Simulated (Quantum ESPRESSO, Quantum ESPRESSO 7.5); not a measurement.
# Ni(100), 5 layers against a metal electrode, stepped through the charge of the slab

What law, if any, do the results for Ni(100), 5 layers against a metal electrode follow against the charge of the slab?

Program: Quantum ESPRESSO 7.5. Level of theory: plane-wave DFT, PBE, GBRV ultrasoft pseudopotentials. Results are calculated unless marked as measured.

### 1. The structure

Symmetry: Fm-3m, No. 225, cubic system. The conventional cell has a = 3.520 Å, b = 3.520 Å, c = 3.520 Å, α = 90.00°, β = 90.00°, γ = 90.00°. Nearest to Ni lie 12 Ni at 2.49 Å.

Set-up: The slab is relaxed neutral, then held. ESM with bc3: vacuum below and a metal electrode about 6 Å above the top atoms. Cold smearing of 0.02 Ry. Charges are set per cell from the starting area. The slabs take the lattice constants of the bulk relaxed by the same program.

Members 2, 3, 4.5, 6, 7 and 8 took the same steps and show in the table alone.

### 2. Variable-cell relaxation of the reference

The bulk crystal is relaxed in cell and atoms; the members are built on its lattice constants.

Input file ref.vc.in:

```
&control
  prefix = 'ref.vc'
  outdir = './out'
  pseudo_dir = './pseudo'
  nstep = 40
  forc_conv_thr = 0.0003
  calculation = 'vc-relax'
/
&system
  ibrav = 0
  nat = 1
  ntyp = 1
  ecutwfc = 50
  ecutrho = 250
  occupations = 'smearing'
  smearing = 'mv'
  degauss = 0.02
  nspin = 2
  starting_magnetization(1) = 0.12
/
&electrons
  conv_thr = 1e-09
  mixing_beta = 0.4
  electron_maxstep = 120
/
&ions
/
&cell
  press_conv_thr = 0.3
/
ATOMIC_SPECIES
  Ni  58.6934  ni_pbe_v1.4.uspp.F.UPF
CELL_PARAMETERS angstrom
  0.00000000000000 1.76000000000000 1.76000000000000
  1.76000000000000 0.00000000000000 1.76000000000000
  1.76000000000000 1.76000000000000 0.00000000000000
ATOMIC_POSITIONS crystal
  Ni  0.000000000000 0.000000000000 0.000000000000
K_POINTS automatic
  20 20 20 0 0 0
```

Started as:

```console
$ OMP_NUM_THREADS=1 mpirun -n 4 pw.x -nk 4 -in ref.vc.in > ref.vc.out
```

What it wrote:

```text
Program PWSCF v.7.5 starts
[citation notice left out]

     Parallel version (MPI & OpenMP), running on       4 processor cores
     Number of MPI processes:                 4
     Threads/MPI process:                     1

     MPI processes distributed on     1 nodes
[...]
Current dimensions of program PWSCF are:
     Max number of different atomic species (ntypx) = 10
     Max number of k-points (npk) =  40000
     Max angular momentum in pseudopotentials (lmaxx) =  4
     Message from routine setup:
     using ibrav=0 with symmetry is DISCOURAGED, use correct ibrav instead

     K-points division:     npool     =       4
     Subspace diagonalization in iterative solution of the eigenvalue problem:
     a serial algorithm will be used

     G-vector sticks info
     --------------------
     sticks:   dense  smooth     PW     G-vecs:    dense   smooth      PW
     Sum         379     313    109                 4957     3527     725

     Using Slab Decomposition

     bravais-lattice index     =            0
     lattice parameter (alat)  =       4.7036  a.u.
     unit-cell volume          =      73.5808 (a.u.)^3
     number of atoms/cell      =            1
     number of atomic types    =            1
     number of electrons       =        18.00
     number of Kohn-Sham states=           13
     kinetic-energy cutoff     =      50.0000  Ry
     charge density cutoff     =     250.0000  Ry
     scf convergence threshold =      1.0E-09
     mixing beta               =       0.4000
     number of iterations used =            8  plain     mixing
     energy convergence thresh.=      1.0E-04
     force convergence thresh. =      3.0E-04
     press convergence thresh. =      3.0E-01
     Exchange-correlation=  SLA  PW   PBX  PBC
                           (   1   4   3   4   0   0   0)
     nstep                     =           40

     celldm(1)=   4.703558  celldm(2)=   0.000000  celldm(3)=   0.000000
     celldm(4)=   0.000000  celldm(5)=   0.000000  celldm(6)=   0.000000

     crystal axes: (cart. coord. in units of alat)
               a(1) = (   0.000000   0.707107   0.707107 )
               a(2) = (   0.707107   0.000000   0.707107 )
               a(3) = (   0.707107   0.707107   0.000000 )

     reciprocal axes: (cart. coord. in units 2 pi/alat)
               b(1) = ( -0.707107  0.707107  0.707107 )
               b(2) = (  0.707107 -0.707107  0.707107 )
               b(3) = (  0.707107  0.707107 -0.707107 )

     PseudoPot. # 1 for Ni read from file:
     ./pseudo/ni_pbe_v1.4.uspp.F.UPF
     Pseudo is Ultrasoft + core correction, Zval = 18.0
     Generated by new atomic code, or converted to UPF format
     Using radial grid of  865 points,  6 beta functions with:
                l(1) =   0
                l(2) =   0
                l(3) =   1
                l(4) =   1
                l(5) =   2
                l(6) =   2
     Q(r) pseudized with 10 coefficients,  rinner =    0.980   0.980   0.980
                                                       0.980   0.980

     atomic species   valence    mass     pseudopotential
     Ni               18.00    58.69340     Ni( 1.00)

     Starting magnetic structure
     atomic species   magnetization
     Ni              0.120

     48 Sym. Ops., with inversion, found

   Cartesian axes

     site n.     atom                  positions (alat units)
         1        Ni     tau(   1) = (   0.0000000   0.0000000   0.0000000  )

     number of k points=   256  Marzari-Vanderbilt smearing, width (Ry)=  0.0200

     Number of k-points >= 100: set verbosity='high' to print them.

     Dense  grid:     4957 G-vectors     FFT dimensions: (  24,  24,  24)

     Smooth grid:     3527 G-vectors     FFT dimensions: (  24,  24,  24)

     Estimated max dynamical RAM per process >      22.82 MB

     Estimated total dynamical RAM >      84.01 MB

     Check: negative core charge=   -0.000014
     Generating pointlists ...
     new r_m :   0.4125 (alat units)  1.9402 (a.u.) for type    1

     Initial potential from superposition of free atoms

     starting charge      16.0000, renormalised to      18.0000
     Starting wfcs are   13 randomized atomic wfcs

     total cpu time spent up to now is        0.9 secs

     per-process dynamical memory:    23.2 Mb

     Self-consistent Calculation

     iteration #  1     ecut=    50.00 Ry     beta= 0.40
     Davidson diagonalization with overlap
     ethr =  1.00E-02,  avg # of iterations =  4.4

     total cpu time spent up to now is        2.8 secs

     total energy              =    -333.32582585 Ry
     estimated scf accuracy    <      31.46108836 Ry

     total magnetization       =     0.43 Bohr mag/cell
     absolute magnetization    =     0.48 Bohr mag/cell

     iteration #  2     ecut=    50.00 Ry     beta= 0.40
[...]
total energy              =    -341.72356453 Ry
     estimated scf accuracy    <       9.94413475 Ry

     total magnetization       =    -0.00 Bohr mag/cell
     absolute magnetization    =     0.12 Bohr mag/cell

     iteration #  3     ecut=    50.00 Ry     beta= 0.40
[...]
total energy              =    -343.27477559 Ry
     estimated scf accuracy    <       0.02271515 Ry

     total magnetization       =     0.80 Bohr mag/cell
     absolute magnetization    =     0.90 Bohr mag/cell

     iteration #  4     ecut=    50.00 Ry     beta= 0.40
[...]
total energy              =    -343.27954102 Ry
     estimated scf accuracy    <       0.00335792 Ry

     total magnetization       =     0.72 Bohr mag/cell
     absolute magnetization    =     0.83 Bohr mag/cell

     iteration #  5     ecut=    50.00 Ry     beta= 0.40
[...]
total energy              =    -343.27978921 Ry
     estimated scf accuracy    <       0.00184499 Ry

     total magnetization       =     0.68 Bohr mag/cell
     absolute magnetization    =     0.79 Bohr mag/cell

     iteration #  6     ecut=    50.00 Ry     beta= 0.40
[...]
total energy              =    -343.28020553 Ry
     estimated scf accuracy    <       0.00043505 Ry

     total magnetization       =     0.67 Bohr mag/cell
     absolute magnetization    =     0.78 Bohr mag/cell

     iteration #  7     ecut=    50.00 Ry     beta= 0.40
[...]
internal energy E=F+TS    =    -343.28016481 Ry

     The total energy is F=E-TS. E is the sum of the following terms:
     one-electron contribution =    -191.71469531 Ry
     hartree contribution      =     107.47517029 Ry
     xc contribution           =     -35.56509953 Ry
     ewald contribution        =    -223.47554026 Ry

     total magnetization       =     0.67 Bohr mag/cell
     absolute magnetization    =     0.77 Bohr mag/cell

     convergence has been achieved in   4 iterations

     Forces acting on atoms (cartesian axes, Ry/au):

     atom    1 type  1   force =     0.00000000    0.00000000    0.00000000

     Total force =     0.000000     Total SCF correction =     0.000000

     Computing stress (Cartesian axis) and pressure

          total   stress  (Ry/bohr**3)                   (kbar)     P=       -0.06
  -0.00000037  -0.00000000   0.00000000           -0.06       -0.00        0.00
  -0.00000000  -0.00000037  -0.00000000           -0.00       -0.06       -0.00
   0.00000000  -0.00000000  -0.00000037            0.00       -0.00       -0.06

     Energy error            =      1.2E-06 Ry
     Gradient error          =      0.0E+00 Ry/Bohr
     Cell gradient error     =      5.5E-02 kbar

     bfgs converged in   2 scf cycles and   1 bfgs steps
     (criteria: energy <  1.0E-04 Ry, force <  3.0E-04 Ry/Bohr, cell <  3.0E-01 kbar)

     End of BFGS Geometry Optimization

     Final enthalpy           =    -343.2803086389 Ry

     File ./out/ref.vc.bfgs deleted, as requested
Begin final coordinates
     new unit-cell volume =     73.42837 a.u.^3 (    10.88096 Ang^3 )
     density =      8.95718 g/cm^3

CELL_PARAMETERS (angstrom)
   0.000000000   1.758783680   1.758783680
   1.758783680   0.000000000   1.758783680
   1.758783680   1.758783680   0.000000000

ATOMIC_POSITIONS (crystal)
Ni               0.0000000000        0.0000000000        0.0000000000
End final coordinates

[...]
Final scf calculation at the relaxed structure.
     The G-vectors are recalculated for the final unit cell
     Results may differ from those at the preceding step.

     G-vector sticks info
     --------------------
     sticks:   dense  smooth     PW     G-vecs:    dense   smooth      PW
     Sum         379     301    109                 4909     3479     725

     Using Slab Decomposition

     bravais-lattice index     =            0
     lattice parameter (alat)  =       4.7036  a.u.
     unit-cell volume          =      73.4284 (a.u.)^3
     number of atoms/cell      =            1
     number of atomic types    =            1
     number of electrons       =        18.00
     number of Kohn-Sham states=           13
     kinetic-energy cutoff     =      50.0000  Ry
     charge density cutoff     =     250.0000  Ry
     scf convergence threshold =      1.0E-09
     mixing beta               =       0.4000
     number of iterations used =            8  plain     mixing
     press convergence thresh. =      3.0E-01
     Exchange-correlation=  SLA  PW   PBX  PBC
                           (   1   4   3   4   0   0   0)

     celldm(1)=   4.703558  celldm(2)=   0.000000  celldm(3)=   0.000000
     celldm(4)=   0.000000  celldm(5)=   0.000000  celldm(6)=   0.000000

     crystal axes: (cart. coord. in units of alat)
               a(1) = (   0.000000   0.706618   0.706618 )
               a(2) = (   0.706618   0.000000   0.706618 )
               a(3) = (   0.706618   0.706618   0.000000 )

     reciprocal axes: (cart. coord. in units 2 pi/alat)
               b(1) = ( -0.707596  0.707596  0.707596 )
               b(2) = (  0.707596 -0.707596  0.707596 )
               b(3) = (  0.707596  0.707596 -0.707596 )

     PseudoPot. # 1 for Ni read from file:
     ./pseudo/ni_pbe_v1.4.uspp.F.UPF
     Pseudo is Ultrasoft + core correction, Zval = 18.0
     Generated by new atomic code, or converted to UPF format
     Using radial grid of  865 points,  6 beta functions with:
                l(1) =   0
                l(2) =   0
                l(3) =   1
                l(4) =   1
                l(5) =   2
                l(6) =   2
     Q(r) pseudized with 10 coefficients,  rinner =    0.980   0.980   0.980
                                                       0.980   0.980

     atomic species   valence    mass     pseudopotential
     Ni               18.00    58.69340     Ni( 1.00)

     Starting magnetic structure
     atomic species   magnetization
     Ni              0.043

     48 Sym. Ops., with inversion, found

   Cartesian axes

     site n.     atom                  positions (alat units)
         1        Ni     tau(   1) = (   0.0000000   0.0000000   0.0000000  )

     number of k points=   256  Marzari-Vanderbilt smearing, width (Ry)=  0.0200

     Number of k-points >= 100: set verbosity='high' to print them.

     Dense  grid:     4909 G-vectors     FFT dimensions: (  24,  24,  24)

     Smooth grid:     3479 G-vectors     FFT dimensions: (  24,  24,  24)

     Estimated max dynamical RAM per process >      22.76 MB

     Estimated total dynamical RAM >      83.84 MB

     Check: negative core charge=   -0.000014
     Generating pointlists ...

     Initial potential from superposition of free atoms

     starting charge      16.0000, renormalised to      18.0000
     Starting wfcs are   13 randomized atomic wfcs

     total cpu time spent up to now is       24.8 secs

     per-process dynamical memory:    29.5 Mb

     Self-consistent Calculation

     iteration #  1     ecut=    50.00 Ry     beta= 0.40
     Davidson diagonalization with overlap
     c_bands:  1 eigenvalues not converged
     ethr =  1.00E-06,  avg # of iterations = 11.9

     total cpu time spent up to now is       29.1 secs

     total energy              =    -333.19099450 Ry
     estimated scf accuracy    <      31.59542980 Ry

     total magnetization       =     0.15 Bohr mag/cell
     absolute magnetization    =     0.17 Bohr mag/cell

[...]
iteration # 12     ecut=    50.00 Ry     beta= 0.40
[...]
Magnetic moment per site  (integrated on atomic sphere of radius R)
     atom   1 (R=0.412)  charge= 16.7047  magn=  0.7125

[...]
End of self-consistent calculation

     Number of k-points >= 100: set verbosity='high' to print the bands.

     the Fermi energy is    17.9011 ev

!    total energy              =    -343.28030777 Ry
     estimated scf accuracy    <          1.0E-11 Ry
     smearing contrib. (-TS)   =      -0.00014337 Ry
     internal energy E=F+TS    =    -343.28016441 Ry

     The total energy is F=E-TS. E is the sum of the following terms:
     one-electron contribution =    -191.71493691 Ry
     hartree contribution      =     107.47544444 Ry
     xc contribution           =     -35.56513168 Ry
     ewald contribution        =    -223.47554026 Ry

     total magnetization       =     0.67 Bohr mag/cell
     absolute magnetization    =     0.77 Bohr mag/cell

     convergence has been achieved in  12 iterations

     Forces acting on atoms (cartesian axes, Ry/au):

     atom    1 type  1   force =     0.00000000    0.00000000    0.00000000

     Total force =     0.000000     Total SCF correction =     0.000000

     Computing stress (Cartesian axis) and pressure

          total   stress  (Ry/bohr**3)                   (kbar)     P=        0.85
   0.00000575  -0.00000000   0.00000000            0.85       -0.00        0.00
   0.00000000   0.00000575  -0.00000000            0.00        0.85       -0.00
   0.00000000  -0.00000000   0.00000575            0.00       -0.00        0.85

[...]
=------------------------------------------------------------------------------=
   JOB DONE.
=------------------------------------------------------------------------------=
```

Wall time 45 s (4 MPI ranks of Arm Neoverse V1, shared host); peak memory 0.25 GiB.

Little changed from the start: no atom moved by 0.005 Å and no cell edge by 0.1 %.

 The last row is no step: it is a fresh SCF in the final cell with a new plane-wave basis, +0 meV from the row before.

This step gave:

| Item | Value |
| --- | --- |
| free energy | -4670.5665 eV |
| Fermi energy | 17.90 eV |
| magnetization | 0.67 μB |
| absolute magnetization | 0.77 μB |
| site moments | 0.7125 μB |

(Part 1 of 4 ends here.)

[Logs are printed without paths, hosts, clocks, repeated set-up lines and the standing remarks that a program may print on its own settings, such as how far it seeks lower states.]

[Hosts, paths, dates, database ids (printed as entryN), source tags and the programs' standing remarks are cut or masked in the printed files.]

[Maps of the electrostatic potential energy from the unnamed code leave out the sawtooth potential of an applied field or a dipole correction, so their vacuum need not be flat; planar profiles and work functions include it.]
